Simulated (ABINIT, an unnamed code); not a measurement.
Planning a run of ABINIT 10.8.3 on AlGaP2 (zincblende [001] superlattice) (P-4m2). The input:

The structure was built from a prototype and need not be the compound's stable phase.

```
acell 3*1.0 Angstrom
rprim 
  3.830688026616 0.000000000000 0.000000000000
  0.000000000000 3.830688026616 0.000000000000
  0.000000000000 0.000000000000 10.811721954757
ntypat 3
znucl 31 15 13
natom 8
typat 1 2 1 2 3 2 3 2
xred 
  -0.000000000000 0.000000000000 0.063441387724
  0.500000000000 0.000000000000 0.187500000000
  0.500000000000 0.500000000000 0.311558612276
  -0.000000000000 0.500000000000 0.436103697688
  -0.000000000000 0.000000000000 0.561612115220
  0.500000000000 0.000000000000 0.687500000000
  0.500000000000 0.500000000000 0.813387884780
  -0.000000000000 0.500000000000 0.938896302312
pp_dirpath "pseudos"
pseudos "Ga.upf, P.upf, Al.upf"
ecut 45
ngkpt 4 4 2
nshiftk 1
shiftk 0 0 0
kptopt 1
chksymbreak 0
iscf -2
irdden 1
istwfk *1
nband 224
nbdbuf 20
tolwfr 1e-09
nstep 60
prtvol 0
indata_prefix "in"
outdata_prefix "out"
tmpdata_prefix "tmp"
```

```sh
OMP_NUM_THREADS=1 mpirun -n 4 abinit run.abi > log
```

Question: How long will it take on 4 MPI ranks of Arm Neoverse V1, shared host, and how much memory?

It took 10 min; on shared hardware allow 5 min to 20 min. Peak host memory was 1.1 GiB.

[Paths, hosts, dates, memory and timing lines, banners, echoed tables and standing remarks are left out of the program output.]

[Logs are printed without paths, hosts, clocks, repeated set-up lines and the standing remarks that a program may print on its own settings, such as how far it seeks lower states.]

[Runs of the session that timed out or met a known fault of the program may be left out.]

[Hosts, paths, dates, database ids (printed as entryN), source tags and the programs' standing remarks are cut or masked in the printed files.]

[G0W0 gaps are taken among the corrected bands and points alone; a level outside them can change the order at an edge.]

[Where the unnamed code stands beside ABINIT at settings called matched, ABINIT's density can come from a denser mesh and the files from another edition; pairs whose starting gaps differed by over 0.03 eV were left out, so agreement reads better than it is.]
